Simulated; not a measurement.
**How many bands does the GW gap of SnS2 (2H monolayer) need?**

Aim: see how the G0W0 gap of SnS2 (2H monolayer) on PBE moves with empty bands and screening cutoff, and what each rung costs.

Calculated with an electronic-structure code; G0W0 on PBE, plane waves, PAW; PAW set soft_1.

### Step 1. The structure

The cell holds 3 atoms: 1 Sn and 2 S. Its edges and angles: a = 3.614 Å, b = 3.614 Å, c = 29.700 Å, α = 90.0°, β = 90.0°, γ = 120.0°. Vacuum lies along c.

The structure was relaxed with PBE. The runs that relaxed it are not among those shown. The Coulomb interaction is cut off across the vacuum.

### Step 2. 107 empty bands, screening to 27 eV

G0W0 replaces the xc potential by the self-energy, built once from these orbitals. Only a window of levels is corrected, while the sums run over the empty bands that the input names. This step takes PAW set soft_1 files.

Input file input.yaml:

```yaml
crystal:
  lattice:
    - [3.614401902, 0.0, 0.0]
    - [-1.807200951, 3.1301638666, 0.0]
    - [0.0, 0.0, 29.7]
  atoms:
    - { symbol: Sn, position: [0.3333333333, 0.6666666667, 0.5] }
    - { symbol: S, position: [0.6666666667, 0.3333333333, 0.5544052191] }
    - { symbol: S, position: [0.6666666667, 0.3333333333, 0.4455947809] }
  periodic: [true, true, false]
kpoints:
  mp_grid: { grid: [6, 6, 1] }
hamiltonian:
  xc: pbe
  pseudopotentials: { kind: paw, paw: { folder: soft_1 } }
scf:
  occupations: { method: fixed }
gw:
  n_empty_bands: 107
  ecut_chi: 27.0
  qp_bands: [v2, c2]
  qp_kpoints: band_edges
  screening: { model: contour_deformation }
```

On the command line:

```bash
$ dft run input.yaml --threads 4 --pin off --max-ram 17510MiB --backend cpu --events-out ev --progress --plain --runs-dir out
```

Numbers of over 12 decimals in the logs are rounded to 6 here.

The log of the run:

```text
Engine: dft, aarch64-unknown-linux-gnu
Pseudopotentials: kind: paw
Pseudopotential: Sn, paw, valence charge 14, recommended cutoff 420 eV (normal), soft_1/Sn.paw
Pseudopotential: S, paw, valence charge 6, recommended cutoff 420 eV (normal), soft_1/S.paw
Functional definition: PBE
  parameter kappa = 0.804
  parameter beta = 0.066725
  exchange = pbe_x(kappa = kappa, mu = beta*pi^2/3)
  correlation = pbe_c(beta = beta)
Crystal: 3 atoms, lattice volume = 336.016 Å³
Basis set: ecut = 420 eV, 6435 PW (Γ)
Bands: 17, of which v1, the nominal top of the filled ones, is band 13 counted from 1 (12 counted from 0)
Symmetry: 12 space group operations
Space group: P-6m2 (ITA 187), of the structure as read, at distance tolerance 7.0e-5 Å
k-points: 7 of 36 (time reversal used)
Non-local potential: Sn, projectors of the file, l = 0: 2, l = 1: 2, l = 2: 2, l = 3: 1
Non-local potential: S, projectors of the file, l = 0: 2, l = 1: 2, l = 2: 1
PAW form: soft (Blöchl's): semilocal exchange-correlation on the pseudo side does not see the compensation charge
PAW one-centre angular grid: Sn, 590 points (default); XC on 64 Gauss nodes
PAW one-centre angular grid: S, 110 points (default); XC on 64 Gauss nodes
Initial density: superposition of atomic densities (neutral atoms: chi_scale 0, normalization atom)
Initial wavefunctions: pseudopotential atomic-orbital guess
Functional: x = pbe(κ = 0.804, μ = 0.219515), c = pbe(β = 0.066725)
SCF iter   1: F=—  HF=-7829.340370 eV  |F-HF|=—  |Δ(HF+E_count)|=         —  Δρ=1.87e-2  dr2=2.26e0  ethr=3.10e-3  ⟨swp⟩=8.6  Hψ=761  notcnv=0  defer=14
preconditioner: auto → none  [insulator: Δε(μ)=1.310 eV  Ē_g=15.126 eV  n_scr=16 (ndim 8)  ℏωp=10.3 eV  f_vac=0.756  ε∞_Penn≈1.5]
SCF iter   2: F=—  HF=-7828.885015 eV  |F-HF|=—  |Δ(HF+E_count)|=   4.55e-1  Δρ=1.01e-2  dr2=8.44e-1  ethr=3.10e-3  ⟨swp⟩=4.7  Hψ=400  notcnv=0  defer=14
SCF iter   3: F=—  HF=-7828.698169 eV  |F-HF|=—  |Δ(HF+E_count)|=   1.87e-1  Δρ=4.79e-3  dr2=8.31e-2  ethr=3.10e-3  ⟨swp⟩=4.3  Hψ=264  notcnv=0  defer=14
SCF iter   4: F=—  HF=-7828.689277 eV  |F-HF|=—  |Δ(HF+E_count)|=   8.89e-3  Δρ=1.89e-3  dr2=7.93e-3  ethr=3.20e-4  ⟨swp⟩=3.7  Hψ=266  notcnv=0  defer=14
SCF iter   5: F=—  HF=-7828.689276 eV  |F-HF|=—  |Δ(HF+E_count)|=   9.35e-7  Δρ=3.14e-4  dr2=2.34e-4  ethr=3.05e-5  ⟨swp⟩=3.9  Hψ=227  notcnv=0  defer=14
SCF iter   6: F=—  HF=-7828.689359 eV  |F-HF|=—  |Δ(HF+E_count)|=   8.25e-5  Δρ=7.06e-5  dr2=1.11e-5  ethr=9.01e-7  ⟨swp⟩=2.6  Hψ=242  notcnv=0  defer=14
SCF iter   7: F=—  HF=-7828.689363 eV  |F-HF|=—  |Δ(HF+E_count)|=   4.03e-6  Δρ=2.48e-5  dr2=1.93e-6  ethr=4.28e-8  ⟨swp⟩=3.0  Hψ=248  notcnv=0  defer=14
SCF iter   8: F=—  HF=-7828.689362 eV  |F-HF|=—  |Δ(HF+E_count)|=   1.01e-6  Δρ=7.88e-6  dr2=2.13e-7  ethr=7.41e-9  ⟨swp⟩=2.6  Hψ=237  notcnv=0  defer=14
SCF iter   9: F=-7828.689361 eV  HF=-7828.689361 eV  |F-HF|=1.81e-8  |Δ(HF+E_count)|=   8.92e-8  Δρ=2.19e-6  dr2=1.55e-8  ethr=3.85e-10  ⟨swp⟩=12.9  Hψ=861  notcnv=0
SCF 1 converged in 9 iterations: F = -7828.689361 eV  dr2 = 1.55e-8
  greatest PAW one-centre occupation: 0.993 electrons in one spin orbital (limit 2), on the Sn atom at site 0 (counted from 0), in its partial waves of l = 2
NSCF: frozen V_eff on 7 k-points
G₀W₀ screening: q 1/7
[... further progress lines ...]
SCF converged after 9 iterations
Free energy (F): -7828.689361 eV
Harris-Foulkes:  -7828.689361 eV  (|F-HF|=1.81e-8)
Internal energy: -7828.689361 eV  (E = F + TS)
E sigma→0 (E₀):  -7828.689361 eV
Fermi energy:    -6.419603 eV
--- Per-component energies (eV) ---
  E_band       = -461.493083
  E_kinetic    = 377.320495
  E_local      = -33893.555459  (includes V_loc(G=0)·N_el)
  E_nonlocal   = 214.193540
  E_hartree    = 16714.646502
  E_xc         = -301.353656
  E_vxc        = -242.723380  (∫ρ·V_xc dr)
  E_paw        = -5588.718388  (= ΣΔE_a)
  E_vpaw       = -346.033365  (= ΣTr[D̂ρ^β])
  E_aug_tail   = 0.000295  (compensation charges beyond the density's cutoff)
  E_ewald      = 14648.777310
  E_smearing   = -0.000000  (= −TS)
  E_closure    = -0.000000  (closes the sum)
  Σ components = -7828.689361   (vs F -7828.689361, Δ=0.00e0)
--- Band table (eV; the first three rows and the last of 7) ---
  k-point 0: bands = [... 9 lower, -7.1874, -7.1874, -6.4196, -6.4196, -5.3250, -1.8452, -1.3828, -1.3828]
  k-point 1: bands = [... 9 lower, -7.9864, -7.6374, -7.3002, -6.5917, -4.5086, -2.3373, -0.9191, -0.8850]
  k-point 2: bands = [... 9 lower, -9.5596, -8.3465, -6.9973, -6.8994, -5.0880, -3.1911, -1.1194, -0.6483]
  k-point 6: bands = [... 9 lower, -9.9403, -9.5535, -8.5719, -6.5711, -4.8016, -3.4635, 0.2686, 0.5328]
--- G₀W₀: contour deformation, 6 samples at zero and on the imaginary axis and 3 off it, 36 q-points, 107 empty bands' worth ---
  eigenvalues of the whole cell's RPA ε∞ on this k-mesh (on a slab, of 1 + 4πα/V) = 1.1662, 2.8945, 2.8945; static W/v taken at q = 0 is 0.543187
  gw.qp_kpoints: band_edges: 7 of 7 stored k-points solved, in 1 pass; an edge of the gap read off the rows below is read off those points alone
    ik  band        ε_KS         Σx   Σc(E_QP)       V_xc       Z   E_QP_lin       E_QP  E_QP is
     0    12     -6.4196   -17.9933     2.1587   -15.7826  0.7243    -6.4716    -6.4715  root
     0    13     -6.4196   -17.9933     2.1587   -15.7826  0.7243    -6.4716    -6.4715  root
     0    14     -5.3250   -11.1475    -2.3648   -14.5541  0.7572    -4.2468    -4.2833  root
     0    15     -1.8452    -7.8014    -3.4756   -12.2118  0.7862    -0.8622    -0.9104  root
     1    12     -7.3002   -17.1347     2.5743   -14.2811  0.7102    -7.5827    -7.5794  root
     1    13     -6.5917   -17.9451     2.2016   -15.6660  0.7226    -6.6693    -6.6690  root
     1    14     -4.5086   -11.7652    -2.5495   -15.5068  0.7450    -3.2540    -3.3165  root
     1    15     -2.3373    -7.8842    -3.5897   -12.5009  0.7505    -1.2736    -1.3103  root
     2    12     -6.9973   -17.5701     2.6816   -14.6163  0.7124    -7.2724    -7.2696  root
     2    13     -6.8994   -17.8924     2.2851   -15.4893  0.7191    -7.0178    -7.0173  root
     2    14     -5.0880   -11.0596    -2.5361   -14.7564  0.7491    -3.8730    -3.9275  root
     2    15     -3.1911    -7.9373    -3.3668   -12.2079  0.7520    -2.2568    -2.2874  root
     3    12     -7.0387   -17.8764     2.3221   -15.4208  0.7173    -7.1728    -7.1723  root
     3    13     -6.7052   -17.9388     2.6169   -15.0917  0.7164    -6.9373    -6.9355  root
     3    14     -5.6402   -10.8556    -2.3558   -14.3207  0.7494    -4.4929    -4.5309  root
     3    15     -3.6092    -7.7256    -3.2571   -11.8214  0.7602    -2.7456    -2.7705  root
     4    12     -7.2390   -17.3802     2.5206   -14.6346  0.7119    -7.4660    -7.4640  root
     4    13     -7.0161   -17.6314     2.5086   -14.9038  0.7148    -7.2367    -7.2351  root
     4    14     -4.3779   -11.9706    -2.6598   -15.8944  0.7351    -3.0343    -3.1139  root
     4    15     -2.4323    -8.5660    -3.5519   -13.1470  0.7487    -1.3482    -1.4032  root
     5    12     -7.7569   -17.3052     2.4996   -14.5871  0.7036    -7.9778    -7.9754  root
     5    13     -6.7089   -17.8975     2.6135   -15.0498  0.7165    -6.9450    -6.9431  root
     5    14     -4.9606   -11.1285    -2.5535   -14.8608  0.7423    -3.7229    -3.7818  root
     5    15     -3.0744    -8.5915    -3.3485   -12.9392  0.7416    -2.0403    -2.0752  root
     6    12     -8.5719   -16.9960     2.8131   -13.9004  0.6720    -8.8560    -8.8543  root
     6    13     -6.5711   -18.0599     2.5850   -15.2609  0.7180    -6.7868    -6.7852  root
     6    14     -4.8016   -11.1857    -2.6725   -15.0678  0.7399    -3.5261    -3.5920  root
     6    15     -3.4635    -8.0401    -3.2765   -12.2740  0.7427    -2.4689    -2.5061  root
```

Elapsed: 25 s, on 4 threads of Arm Neoverse V1, shared host; peak memory 1 GiB.

This step gave:

- bands summed: 120
- plane waves in the screening matrix: 127
- q-points in the mesh: 36
- G0W0 gap on the mesh: 1.941 eV
- k of the valence top: 0, 0, 0
- k of the conduction bottom: 0, -0.5, 0
- starting gap on the mesh: 0.7794 eV
- Z at the valence top: 0.7243
- Z at the conduction bottom: 0.7494
- least direct G0W0 gap on the computed points: 2.188 eV

The gap on the mesh goes from 0.78 eV to 1.94 eV, a correction of +1.16 eV. Between the two edge states, bare exchange in place of the xc potential would open the gap by 5.68 eV, and correlation takes back 4.51 eV.

### Step 3. 302 empty bands, screening to 54 eV

Bands and screening cutoff are moved together, since each hides the error of the other.

input.yaml, as its differences from that of step 2:

```diff
@@ -18,4 +18,4 @@
 gw:
-  n_empty_bands: 107
-  ecut_chi: 27.0
+  n_empty_bands: 302
+  ecut_chi: 54.0
   qp_bands: [v2, c2]
```

The log of the run:

```text
[...]
Crystal: 3 atoms, lattice volume = 336.016 Å³
Basis set: ecut = 420 eV, 6435 PW (Γ)
Bands: 17, of which v1, the nominal top of the filled ones, is band 13 counted from 1 (12 counted from 0)
Symmetry: 12 space group operations
[...]
k-points: 7 of 36 (time reversal used)
[...]
SCF iter   1: F=—  HF=-7829.340370 eV  |F-HF|=—  |Δ(HF+E_count)|=         —  Δρ=1.87e-2  dr2=2.26e0  ethr=3.10e-3  ⟨swp⟩=8.6  Hψ=761  notcnv=0  defer=14
[...]
SCF iter   9: F=-7828.689361 eV  HF=-7828.689361 eV  |F-HF|=1.81e-8  |Δ(HF+E_count)|=   8.92e-8  Δρ=2.19e-6  dr2=1.55e-8  ethr=3.85e-10  ⟨swp⟩=12.9  Hψ=861  notcnv=0
SCF 1 converged in 9 iterations: F = -7828.689361 eV  dr2 = 1.55e-8
[...]
NSCF: frozen V_eff on 7 k-points
G₀W₀ screening: q 1/7
[... further progress lines ...]
SCF converged after 9 iterations
Free energy (F): -7828.689361 eV
[...]
Internal energy: -7828.689361 eV  (E = F + TS)
E sigma→0 (E₀):  -7828.689361 eV
Fermi energy:    -6.419603 eV
[...]
--- Band table (eV; the first three rows and the last of 7) ---
  k-point 0: bands = [... 9 lower, -7.1874, -7.1874, -6.4196, -6.4196, -5.3250, -1.8452, -1.3828, -1.3828]
  k-point 1: bands = [... 9 lower, -7.9864, -7.6374, -7.3002, -6.5917, -4.5086, -2.3373, -0.9191, -0.8850]
  k-point 2: bands = [... 9 lower, -9.5596, -8.3465, -6.9973, -6.8994, -5.0880, -3.1911, -1.1194, -0.6483]
  k-point 6: bands = [... 9 lower, -9.9403, -9.5535, -8.5719, -6.5711, -4.8016, -3.4635, 0.2686, 0.5328]
[...]
0    12     -6.4196   -17.9933     1.8724   -15.7826  0.7143    -6.7612    -6.7578  root
     0    13     -6.4196   -17.9933     1.8724   -15.7826  0.7143    -6.7612    -6.7578  root
     0    14     -5.3250   -11.1475    -2.6407   -14.5541  0.7482    -4.5432    -4.5592  root
     0    15     -1.8452    -7.8014    -3.7231   -12.2118  0.7677    -1.1447    -1.1579  root
     1    12     -7.3002   -17.1347     2.3553   -14.2811  0.7028    -7.8091    -7.7984  root
     1    13     -6.5917   -17.9451     1.9231   -15.6660  0.7129    -6.9515    -6.9476  root
     1    14     -4.5086   -11.7652    -2.8643   -15.5068  0.7363    -3.6041    -3.6313  root
     1    15     -2.3373    -7.8842    -3.8908   -12.5009  0.7495    -1.5957    -1.6114  root
[...]
6    12     -8.5719   -16.9960     2.6171   -13.9004  0.6648    -9.0510    -9.0504  root
     6    13     -6.5711   -18.0599     2.3309   -15.2609  0.7089    -7.0471    -7.0392  root
     6    14     -4.8016   -11.1857    -2.9725   -15.0678  0.7326    -3.8622    -3.8920  root
     6    15     -3.4635    -8.0401    -3.5283   -12.2740  0.7382    -2.7392    -2.7579  root
```

Wall time 2 min (4 threads); peak memory 2.7 GiB; 7.5 min of CPU time.

Numbers from this step:

```
bands summed                                 : 315
plane waves in the screening matrix          : 299
q-points in the mesh                         : 36
G0W0 gap on the mesh                         : 1.931 eV
k of the valence top                         : 0, 0, 0
k of the conduction bottom                   : 0, -0.5, 0
starting gap on the mesh                     : 0.7794 eV
Z at the valence top                         : 0.7143
Z at the conduction bottom                   : 0.7420
least direct G0W0 gap on the computed points : 2.199 eV
```

Against the run with 6×6×1 mesh, 107 empty bands, screening to 27 eV, PAW set soft_1 files, the gap moves by −0.010 eV.

### Step 4. 651 empty bands, screening to 90 eV

input.yaml, as its differences from that of step 3:

```diff
@@ -17,5 +17,6 @@
   occupations: { method: fixed }
+  convergence: { dr2_threshold: 1.0e-10 }
 gw:
-  n_empty_bands: 302
-  ecut_chi: 54.0
+  n_empty_bands: 651
+  ecut_chi: 90.0
   qp_bands: [v2, c2]
```

The log of the run:

```text
[...]
Crystal: 3 atoms, lattice volume = 336.016 Å³
Basis set: ecut = 420 eV, 6435 PW (Γ)
Bands: 17, of which v1, the nominal top of the filled ones, is band 13 counted from 1 (12 counted from 0)
Symmetry: 12 space group operations
[...]
k-points: 7 of 36 (time reversal used)
[...]
1    15     -2.3374    -7.8843    -4.0716   -12.5010  0.7476    -1.7865    -1.7923  root
[...]
6    12     -8.5719   -16.9960     2.4582   -13.9004  0.6588    -9.2125    -9.2093  root
     6    13     -6.5712   -18.0599     2.1008   -15.2609  0.7044    -7.2890    -7.2694  root
     6    14     -4.8016   -11.1858    -3.1993   -15.0678  0.7284    -4.1041    -4.1188  root
     6    15     -3.4635    -8.0401    -3.6891   -12.2740  0.7359    -2.9079    -2.9188  root
[key lines of the parts left out:]
SCF converged after 11 iterations
Free energy (F): -7828.689361 eV
Fermi energy:    -6.419656 eV
```

Elapsed: 10 min, on 4 threads; peak memory 7.5 GiB.

This step gave:

```yaml
bands_summed: 664
plane_waves_in_the_screening_matrix: 639
g0w0_gap_on_the_mesh: 1.963 eV
k_of_the_valence_top: 0, 0, 0
k_of_the_conduction_bottom: 0, -0.5, 0
starting_gap_on_the_mesh: 0.7794 eV
least_direct_g0w0_gap_on_the_computed_points: 2.234 eV
```

Against the run with 6×6×1 mesh, 302 empty bands, screening to 54 eV, PAW set soft_1 files, the gap moves by +0.03 eV.

(Continued in part 2 of 2.)

[Paths, hosts, dates, memory and timing lines, banners, echoed tables and standing remarks are left out of the program output.]

[Logs are printed without paths, hosts, clocks, repeated set-up lines and the standing remarks that a program may print on its own settings, such as how far it seeks lower states.]

[Runs of the session that timed out or met a known fault of the program may be left out.]

[Cells called generated may have been cut or substituted from an entry of the Crystallography Open Database or the Materials Project.]

[Hosts, paths, dates, database ids (printed as entryN), source tags and the programs' standing remarks are cut or masked in the printed files.]
